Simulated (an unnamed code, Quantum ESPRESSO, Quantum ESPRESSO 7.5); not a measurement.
# Work function of Ru(0001), 4 layers, one monolayer of Si on top sites

How much energy does it take to lift an electron out of Ru(0001), 4 layers, one monolayer of Si on top sites, and how far do the settings matter?

Program: Quantum ESPRESSO 7.5. Level of theory: plane-wave DFT, PBE, GBRV ultrasoft pseudopotentials (geometry and cross-check by the unnamed code with PAW datasets; geometry under PBE). Results are calculated unless marked as measured.

**1. The structure**

The cell holds 5 atoms: 4 Ru and 1 Si. Cell: a = 2.700 Å, b = 2.700 Å, c = 25.415 Å, α = 90.0°, β = 90.0°, γ = 60.0°. It derives from Ru. Vacuum lies along c.

**2. Geometry from the unnamed code**

The geometry comes first, from a plane-wave PAW code, so that the later runs on this slab share one structure.

The input, input.yaml:

```yaml
crystal:
  lattice:
    - [2.7, 0.0, 0.0]
    - [1.35, 2.3382685902, 0.0]
    - [0.0, 0.0, 25.4152]
  atoms:
    - { symbol: Ru, position: [0.6666666667, 0.6666666667, 0.3265762221] }
    - { symbol: Ru, position: [0.0, 0.0, 0.4107148478] }
    - { symbol: Ru, position: [0.6666666667, 0.6666666667, 0.4948534735] }
    - { symbol: Ru, position: [0.0, 0.0, 0.5789920992] }
    - { symbol: Si, position: [0.0, 0.0, 0.6801126885] }
kpoints:
  mp_grid: { grid: [12, 12, 1] }
hamiltonian:
  xc: pbe
scf:
  occupations: { method: fermi_dirac, width: 0.1 }
  convergence: { dr2_threshold: 1.0e-08 }
efield:
  axis: 3
  dipole_correction: true
  ramp_position: 0.97
  ramp_width: 0.04
relax:
  f_tol: 0.01
  constraints: [{ sites: [0, 1] }]
output:
  write_potential: true
  write_density: true
  volumetric_format: npy
```

The run is started by

```console
> dft run input.yaml --threads 4 --pin off --max-ram 8192MiB --backend cpu --events-out ev --progress --plain --runs-dir out
```

Numbers of over 12 decimals in the logs are rounded to 6 here.

Output:

```text
Engine: dft, aarch64-unknown-linux-gnu
Pseudopotentials: kind: paw
Pseudopotential: Ru, paw, valence charge 16, recommended cutoff 420 eV (normal), Ru.paw
Pseudopotential: Si, paw, valence charge 4, recommended cutoff 420 eV (normal), Si.paw
Functional definition: PBE
  parameter kappa = 0.804
  parameter beta = 0.066725
  exchange = pbe_x(kappa = kappa, mu = beta*pi^2/3)
  correlation = pbe_c(beta = beta)
Crystal: 5 atoms, lattice volume = 160.454 Å³
Basis set: ecut = 420 eV, 3199 PW (Γ), exchange–correlation on 40×40×360 points (8 copies of the dense FFT grid, shifted against one another)
Bands: 41, of which v1, the nominal top of the filled ones, is band 34 counted from 1 (33 counted from 0)
Symmetry: 6 space group operations
Space group: P3m1 (ITA 156), of the structure as read, at distance tolerance 5.4e-5 Å
k-points: 19 of 144 (time reversal used)
Non-local potential: Ru, projectors of the file, l = 0: 3, l = 1: 2, l = 2: 2, l = 3: 1
Non-local potential: Si, projectors of the file, l = 0: 2, l = 1: 2, l = 2: 2
PAW form: soft (Blöchl's): semilocal exchange-correlation on the pseudo side does not see the compensation charge
PAW one-centre angular grid: Ru, 590 points (default); XC on 64 Gauss nodes
PAW one-centre angular grid: Si, 110 points (default); XC on 64 Gauss nodes
Initial density: superposition of atomic densities (neutral atoms: chi_scale 0, normalization atom), corrected by the library's trained network
Initial wavefunctions: pseudopotential atomic-orbital guess
Functional: x = pbe(κ = 0.804, μ = 0.219515), c = pbe(β = 0.066725)
SCF iter   1: F=—  HF=-24148.849274 eV  |F-HF|=—  |Δ(HF+E_count)|=         —  Δρ=1.95e-2  dr2=1.61e1  ethr=1.77e-3  p=0.046 e·Å  D=5.16e-2 V/Å  ΔV_dip=-1.31 eV  dr2_dipole=7.60e0  V_vac-E_F(+/−)=3.59/4.90 eV  ⟨swp⟩=8.3  Hψ=3621  notcnv=0
efield: sawtooth ramp at fractional position 0.9700 (set: `efield.ramp_position`, or a place that a band, a saddle search or an elastic batch's reference lends), width 0.0400; the density the first Hamiltonian is built on has a dipole p = 0.046 e·Å; the dipole correction subtracts the counter field D = 5.16e-2 V/Å, which shifts the + side's vacuum level by -1.31 eV against the − side's; the planar-averaged density in the ramp window peaks in size at 1.9e-5 e/Å³
preconditioner: auto → LDOS  [metal: Δε(μ)=0.007 eV  Ē_g=4.651 eV  σ=0.100 eV  W_gap=0.02  n_scr=18 (ndim 8)  ℏωp=17.6 eV  f_vac=0.505  D(μ)=5.38/eV (n_scr^D=18)  β→1.0]
SCF iter   2: F=—  HF=-24148.639321 eV  |F-HF|=—  |Δ(HF+E_count)|=   2.10e-1  Δρ=6.48e-3  dr2=2.56e-1  ethr=1.77e-3  p=0.030 e·Å  D=3.35e-2 V/Å  ΔV_dip=-0.85 eV  dr2_dipole=7.28e-2  V_vac-E_F(+/−)=4.14/4.99 eV  ⟨swp⟩=2.0  Hψ=1003  notcnv=0
SCF iter   3: F=—  HF=-24148.631701 eV  |F-HF|=—  |Δ(HF+E_count)|=   7.62e-3  Δρ=2.84e-3  dr2=3.58e-2  ethr=3.77e-4  p=0.030 e·Å  D=3.38e-2 V/Å  ΔV_dip=-0.86 eV  dr2_dipole=8.62e-3  V_vac-E_F(+/−)=4.24/5.10 eV  ⟨swp⟩=2.0  Hψ=893  notcnv=0
SCF iter   4: F=—  HF=-24148.629961 eV  |F-HF|=—  |Δ(HF+E_count)|=   1.74e-3  Δρ=5.46e-4  dr2=1.13e-3  ethr=5.26e-5  p=0.029 e·Å  D=3.25e-2 V/Å  ΔV_dip=-0.82 eV  dr2_dipole=2.07e-5  V_vac-E_F(+/−)=4.24/5.06 eV  ⟨swp⟩=1.9  Hψ=1036  notcnv=0
SCF iter   5: F=—  HF=-24148.629793 eV  |F-HF|=—  |Δ(HF+E_count)|=   1.68e-4  Δρ=1.93e-4  dr2=2.57e-4  ethr=1.66e-6  p=0.029 e·Å  D=3.27e-2 V/Å  ΔV_dip=-0.83 eV  dr2_dipole=5.29e-6  V_vac-E_F(+/−)=4.24/5.07 eV  ⟨swp⟩=3.1  Hψ=1525  notcnv=0
SCF iter   6: F=—  HF=-24148.629777 eV  |F-HF|=—  |Δ(HF+E_count)|=   1.57e-5  Δρ=5.68e-5  dr2=8.74e-6  ethr=3.79e-7  p=0.029 e·Å  D=3.29e-2 V/Å  ΔV_dip=-0.84 eV  dr2_dipole=1.37e-6  V_vac-E_F(+/−)=4.24/5.07 eV  ⟨swp⟩=2.2  Hψ=1119  notcnv=0
SCF iter   7: F=—  HF=-24148.629816 eV  |F-HF|=—  |Δ(HF+E_count)|=   3.85e-5  Δρ=2.06e-5  dr2=1.57e-6  ethr=1.29e-8  p=0.029 e·Å  D=3.29e-2 V/Å  ΔV_dip=-0.84 eV  dr2_dipole=6.97e-10  V_vac-E_F(+/−)=4.24/5.07 eV  ⟨swp⟩=2.3  Hψ=1259  notcnv=0
SCF iter   8: F=—  HF=-24148.629817 eV  |F-HF|=—  |Δ(HF+E_count)|=   7.86e-7  Δρ=6.58e-6  dr2=1.34e-7  ethr=2.31e-9  p=0.029 e·Å  D=3.29e-2 V/Å  ΔV_dip=-0.84 eV  dr2_dipole=2.49e-9  V_vac-E_F(+/−)=4.24/5.07 eV  ⟨swp⟩=2.6  Hψ=1296  notcnv=0
SCF iter   9: F=—  HF=-24148.629817 eV  |F-HF|=—  |Δ(HF+E_count)|=   1.52e-7  Δρ=2.16e-6  dr2=1.18e-8  ethr=1.97e-10  p=0.029 e·Å  D=3.29e-2 V/Å  ΔV_dip=-0.84 eV  dr2_dipole=1.23e-9  V_vac-E_F(+/−)=4.24/5.07 eV  ⟨swp⟩=2.5  Hψ=1282  notcnv=0
SCF iter  10: F=-24148.629817 eV  HF=-24148.629817 eV  |F-HF|=1.06e-8  |Δ(HF+E_count)|=   2.36e-8  Δρ=7.49e-7  dr2=1.27e-9  ethr=1.47e-11  p=0.029 e·Å  D=3.29e-2 V/Å  ΔV_dip=-0.84 eV  dr2_dipole=5.07e-11  V_vac-E_F(+/−)=4.24/5.07 eV  ⟨swp⟩=10.1  Hψ=5584  notcnv=0
SCF 1 converged in 10 iterations: F = -24148.629817 eV  dr2 = 1.27e-9
  greatest PAW one-centre occupation: 0.998 electrons in one spin orbital (limit 2), on the Ru atom at site 0 (counted from 0), in its partial waves of l = 0
relax step   1: F+E_penalty+E_count = -24148.62981678 eV  Δ(F+E_penalty+E_count) = +0.000e0 eV  max|allowed force component| = 7.549e-1 eV/Å  Δτ_max = 0.0000 Å  (10 SCF iters, accepted)
Initial density: handed on by an earlier stage of this run
Initial wavefunctions: those handed on with the density
iter 1 solved again at ethr=7.98e-4 eV; its pass at ethr=3.10e-3 eV (dr2=5.43e-1 eV) is discarded
SCF iter   1: F=—  HF=-24148.711939 eV  |F-HF|=—  |Δ(HF+E_count)|=         —  Δρ=6.95e-3  dr2=6.41e-1  ethr=7.98e-4  p=0.029 e·Å  D=3.29e-2 V/Å  ΔV_dip=-0.84 eV  dr2_dipole=1.72e-1  V_vac-E_F(+/−)=4.28/5.12 eV  ⟨swp⟩=1.8  Hψ=2862  notcnv=0
efield: sawtooth ramp at fractional position 0.9700 (set: `efield.ramp_position`, or a place that a band, a saddle search or an elastic batch's reference lends), width 0.0400; the density the first Hamiltonian is built on has a dipole p = 0.029 e·Å; the dipole correction subtracts the counter field D = 3.29e-2 V/Å, which shifts the + side's vacuum level by -0.84 eV against the − side's; the planar-averaged density in the ramp window peaks in size at 1.0e-6 e/Å³
eigensolver tolerance schedule calibrated: the retry pair's looser diagonalisation under-reported the residual by θ = 0.15 (0.26/decade); ethr = c·dr2/N_el runs at the constant in force after the calibration composes with the one it found (an armed cap, an earlier calibration), c = 1.5e-2
preconditioner: auto → LDOS  [metal: Δε(μ)=0.025 eV  Ē_g=4.745 eV  σ=0.100 eV  W_gap=0.06  n_scr=18 (ndim 8)  ℏωp=17.6 eV  f_vac=0.511  D(μ)=4.91/eV (n_scr^D=18)  β→1.0]
[...]
preconditioner: auto → LDOS  [metal: Δε(μ)=0.023 eV  Ē_g=4.722 eV  σ=0.100 eV  W_gap=0.06  n_scr=18 (ndim 8)  ℏωp=17.6 eV  f_vac=0.509  D(μ)=4.89/eV (n_scr^D=18)  β→1.0]
SCF iter   2: F=—  HF=-24148.694620 eV  |F-HF|=—  |Δ(HF+E_count)|=   4.31e-4  Δρ=7.33e-4  dr2=2.01e-3  ethr=2.87e-5  p=0.025 e·Å  D=2.84e-2 V/Å  ΔV_dip=-0.72 eV  dr2_dipole=2.21e-4  V_vac-E_F(+/−)=4.36/5.08 eV  ⟨swp⟩=2.1  Hψ=1111  notcnv=0
SCF iter   3: F=—  HF=-24148.694389 eV  |F-HF|=—  |Δ(HF+E_count)|=   2.31e-4  Δρ=3.59e-4  dr2=6.67e-4  ethr=2.96e-6  p=0.025 e·Å  D=2.87e-2 V/Å  ΔV_dip=-0.73 eV  dr2_dipole=5.86e-5  V_vac-E_F(+/−)=4.34/5.07 eV  ⟨swp⟩=3.1  Hψ=1599  notcnv=0
SCF iter   4: F=—  HF=-24148.694279 eV  |F-HF|=—  |Δ(HF+E_count)|=   1.09e-4  Δρ=7.56e-5  dr2=2.99e-5  ethr=9.80e-7  p=0.025 e·Å  D=2.86e-2 V/Å  ΔV_dip=-0.73 eV  dr2_dipole=4.48e-6  V_vac-E_F(+/−)=4.35/5.07 eV  ⟨swp⟩=2.2  Hψ=1147  notcnv=0
SCF iter   5: F=—  HF=-24148.694334 eV  |F-HF|=—  |Δ(HF+E_count)|=   5.41e-5  Δρ=1.85e-5  dr2=8.49e-7  ethr=4.40e-8  p=0.025 e·Å  D=2.87e-2 V/Å  ΔV_dip=-0.73 eV  dr2_dipole=5.18e-9  V_vac-E_F(+/−)=4.34/5.07 eV  ⟨swp⟩=2.0  Hψ=1212  notcnv=0
SCF iter   6: F=—  HF=-24148.694336 eV  |F-HF|=—  |Δ(HF+E_count)|=   2.11e-6  Δρ=6.38e-6  dr2=9.65e-8  ethr=1.25e-9  p=0.025 e·Å  D=2.87e-2 V/Å  ΔV_dip=-0.73 eV  dr2_dipole=7.65e-11  V_vac-E_F(+/−)=4.34/5.07 eV  ⟨swp⟩=2.9  Hψ=1480  notcnv=0
SCF iter   7: F=-24148.694336 eV  HF=-24148.694336 eV  |F-HF|=2.64e-8  |Δ(HF+E_count)|=   2.60e-7  Δρ=2.11e-6  dr2=9.87e-9  ethr=1.47e-11  p=0.025 e·Å  D=2.87e-2 V/Å  ΔV_dip=-0.73 eV  dr2_dipole=4.17e-10  V_vac-E_F(+/−)=4.34/5.07 eV  ⟨swp⟩=9.0  Hψ=6527  notcnv=0
SCF 3 converged in 7 iterations: F = -24148.694336 eV  dr2 = 9.87e-9
relax step   3: F+E_penalty+E_count = -24148.69433595 eV  Δ(F+E_penalty+E_count) = -4.116e-3 eV  max|allowed force component| = 6.095e-2 eV/Å  Δτ_max = 0.0319 Å  (7 SCF iters, accepted)
SCF iter   1: F=—  HF=-24148.694444 eV  |F-HF|=—  |Δ(HF+E_count)|=         —  Δρ=1.76e-4  dr2=1.08e-4  ethr=3.00e-6  p=0.025 e·Å  D=2.87e-2 V/Å  ΔV_dip=-0.73 eV  dr2_dipole=6.18e-6  V_vac-E_F(+/−)=4.34/5.07 eV  ⟨swp⟩=2.0  Hψ=1325  notcnv=0
efield: sawtooth ramp at fractional position 0.9700 (set: `efield.ramp_position`, or a place that a band, a saddle search or an elastic batch's reference lends), width 0.0400; the density the first Hamiltonian is built on has a dipole p = 0.025 e·Å; the dipole correction subtracts the counter field D = 2.87e-2 V/Å, which shifts the + side's vacuum level by -0.73 eV against the − side's; the planar-averaged density in the ramp window peaks in size at 1.0e-6 e/Å³
preconditioner: auto → LDOS  [metal: Δε(μ)=0.036 eV  Ē_g=4.724 eV  σ=0.100 eV  W_gap=0.09  n_scr=18 (ndim 8)  ℏωp=17.6 eV  f_vac=0.510  D(μ)=4.86/eV (n_scr^D=18)  β→1.0]
SCF iter   2: F=—  HF=-24148.694443 eV  |F-HF|=—  |Δ(HF+E_count)|=   1.14e-6  Δρ=1.08e-4  dr2=6.39e-5  ethr=1.59e-7  p=0.026 e·Å  D=2.88e-2 V/Å  ΔV_dip=-0.73 eV  dr2_dipole=6.48e-7  V_vac-E_F(+/−)=4.34/5.08 eV  ⟨swp⟩=3.1  Hψ=1710  notcnv=0
SCF iter   3: F=—  HF=-24148.694485 eV  |F-HF|=—  |Δ(HF+E_count)|=   4.27e-5  Δρ=4.52e-5  dr2=9.24e-6  ethr=9.40e-8  p=0.025 e·Å  D=2.87e-2 V/Å  ΔV_dip=-0.73 eV  dr2_dipole=9.57e-8  V_vac-E_F(+/−)=4.34/5.08 eV  ⟨swp⟩=2.1  Hψ=1143  notcnv=0
SCF iter   4: F=—  HF=-24148.694485 eV  |F-HF|=—  |Δ(HF+E_count)|=   3.44e-7  Δρ=9.32e-6  dr2=2.85e-7  ethr=1.36e-8  p=0.026 e·Å  D=2.88e-2 V/Å  ΔV_dip=-0.73 eV  dr2_dipole=5.09e-8  V_vac-E_F(+/−)=4.34/5.08 eV  ⟨swp⟩=2.4  Hψ=1284  notcnv=0
SCF iter   5: F=—  HF=-24148.694485 eV  |F-HF|=—  |Δ(HF+E_count)|=   3.24e-8  Δρ=3.62e-6  dr2=4.54e-8  ethr=4.20e-10  p=0.026 e·Å  D=2.88e-2 V/Å  ΔV_dip=-0.73 eV  dr2_dipole=1.31e-9  V_vac-E_F(+/−)=4.34/5.08 eV  ⟨swp⟩=2.2  Hψ=1207  notcnv=0
SCF iter   6: F=-24148.694485 eV  HF=-24148.694485 eV  |F-HF|=6.11e-10  |Δ(HF+E_count)|=   1.38e-8  Δρ=7.25e-7  dr2=2.94e-9  ethr=1.47e-11  p=0.026 e·Å  D=2.88e-2 V/Å  ΔV_dip=-0.73 eV  dr2_dipole=4.52e-10  V_vac-E_F(+/−)=4.34/5.08 eV  ⟨swp⟩=10.4  Hψ=5953  notcnv=0
SCF 4 converged in 6 iterations: F = -24148.694485 eV  dr2 = 2.94e-9
relax step   4: F+E_penalty+E_count = -24148.69448498 eV  Δ(F+E_penalty+E_count) = -1.490e-4 eV  max|allowed force component| = 9.000e-3 eV/Å  Δτ_max = 0.0034 Å  (6 SCF iters, accepted)
NSCF: frozen V_eff on 19 k-points
the band table was solved once a step of the walk had ended and its energy, with any forces and stress, was formed, with the checks that follow a solve (3567 applications of the Hamiltonian). They found nothing against the state; the energy, forces and stress were not computed again (output.eigenvalues in the input reference)
WARN: The input density's exchange-correlation potential varies sharply where the density is thin. Do not read a vacuum level from v_tot or v_xc, or from such a field of the output density. On a cell that repeats whose density bears no net charge and no dipole along the vacuum's axis use v_es (v_loc + v_h of the components); under efield.dipole_correction with no amplitude use v_es + v_field, which holds any external [...]
SCF converged after 6 iterations
Free energy (F): -24148.694485 eV
Harris-Foulkes:  -24148.694485 eV  (|F-HF|=6.11e-10)
Internal energy: -24148.533004 eV  (E = F + TS)
E sigma→0 (E₀):  -24148.613744 eV
Entropy (-TS):   -0.161481 eV (-32.296 meV/atom)
Fermi energy:    6.240234 eV
Dipole field:    D = 0.028749 V/Å  (p = 0.025492 e·Å, saw-weighted, corrected)
Work function:   Φ+ = 4.3448 eV   Φ− = 5.0755 eV
Levels:          The Fermi level and band energies are counted from a zero that moves with the ramp; work functions are not
--- Per-component energies (eV) ---
  E_band       = -1304.098720
  E_kinetic    = 2094.259495
  E_local      = -118520.563025  (includes V_loc(G=0)·N_el)
  E_nonlocal   = 1399.061376
  E_hartree    = 57806.080794
  E_xc         = -815.342795
  E_vxc        = -1000.780939  (∫ρ·V_xc dr)
  E_paw        = -14355.603229  (= ΣΔE_a)
  E_vpaw       = -889.458266  (= ΣTr[D̂ρ^β])
  E_aug_tail   = -0.000772  (compensation charges beyond the density's cutoff)
  E_efield     = 0.000366  (sawtooth field / dipole correction)
  E_vefield    = 1.211859  (∫n·V_field dr)
  E_ewald      = 48243.574785
  E_smearing   = -0.161481  (= −TS)
  E_closure    = -0.000000  (closes the sum)
  Σ components = -24148.694485   (vs F -24148.694485, Δ=0.00e0)
--- Forces (eV/Å), atoms counted from 1 ---
  atom   1  Ru     0.00000000    -0.00000000     0.38505597
  atom   2  Ru    -0.00000000     0.00000000    -0.38202914
  atom   3  Ru    -0.00000000    -0.00000000    -0.00694467
  atom   4  Ru     0.00000000     0.00000000     0.00900032
  atom   5  Si    -0.00000000     0.00000000    -0.00505967
  max |Σ_I F_I| component: 2.28e-5 eV/Å
--- Band table (eV; the first three rows and the last of 19) ---
  k-point 0: bands = [... 30 lower, 4.2938, 4.2938, 5.1902, 5.4050, 5.4050, 6.3804, 6.3804, 6.9977, ... 3 higher]
  k-point 1: bands = [... 30 lower, 4.3126, 4.4604, 4.8925, 5.2860, 5.3388, 6.0083, 6.3188, 6.4851, ... 3 higher]
  k-point 2: bands = [... 30 lower, 4.3976, 4.6890, 4.9346, 4.9351, 5.4363, 5.6022, 6.2167, 6.6986, ... 3 higher]
  k-point 18: bands = [... 30 lower, 4.8066, 4.9869, 5.0640, 5.6179, 6.5060, 6.8765, 6.9389, 7.3833, ... 3 higher]
--- Relaxed structure (4 steps of the walk, 4 accepted, 0 SCFs on fresh bases) ---
  F+E_penalty+E_count = -24148.69448498 eV   max|allowed force component| = 9.000e-3 eV/Å
  atoms:
    - { symbol: Ru, position: [0.666667, 0.666667, 0.3265762221] }
    - { symbol: Ru, position: [0, 0, 0.4107148478] }
    - { symbol: Ru, position: [0.666667, 0.666667, 0.494684] }
    - { symbol: Ru, position: [-3.4408496632322916e-19, 0, 0.578498] }
    - { symbol: Si, position: [-4.464190274063952e-18, 0, 0.673705] }
```

Run time: 11 s. Hardware: 4 threads of Arm Neoverse V2, shared host; peak memory 0.49 GiB.

Relaxation path:

| step | energy less that of the first step (eV) | largest force component (eV/Å) |
| --- | --- | --- |
| 1 | 0.0000 | 0.7549 |
| 2 | -0.0604 | 0.2831 |
| 3 | -0.0645 | 0.0609 |
| 4 | -0.0647 | 0.0090 |

Forces are held to the 6 operations that the run works with; a distortion that breaks them can't arise in this run.

The atoms that moved most (Å):

| atom | dx | dy | dz | length |
| --- | --- | --- | --- | --- |
| Si5 | 0.000 | 0.000 | -0.163 | 0.163 |
| Ru4 | 0.000 | 0.000 | -0.013 | 0.013 |

The relaxed structure:

```xyz
5
Lattice="2.7000 0.0000 0.0000 1.3500 2.3383 0.0000 0.0000 0.0000 25.4152" Properties=species:S:1:pos:R:3
Ru    2.7000    1.5588    8.3000
Ru    0.0000    0.0000   10.4384
Ru    2.7000    1.5588   12.5725
Ru    0.0000    0.0000   14.7026
Si    0.0000    0.0000   17.1224
```

The relaxation lowers the energy by 13 meV an atom. Held were the atoms numbered 1 and 2; the forces quoted are those on the free ones.

Read from the output:

```
free energy                     : -24148.6945 eV
energy at zero smearing         : -24148.6137 eV
smearing term TS                : 0.1615 eV
Fermi energy                    : 6.240 eV
symmetry operations             : 6
work function of the upper face : 4.345 eV
work function of the lower face : 5.075 eV
dipole along the normal         : 0.02549 e·Å
```

[end of part 1 of 4]

[Logs are printed without paths, hosts, clocks, repeated set-up lines and the standing remarks that a program may print on its own settings, such as how far it seeks lower states.]

[Hosts, paths, dates, database ids (printed as entryN), source tags and the programs' standing remarks are cut or masked in the printed files.]

[Maps of the electrostatic potential energy from the unnamed code leave out the sawtooth potential of an applied field or a dipole correction, so their vacuum need not be flat; planar profiles and work functions include it.]
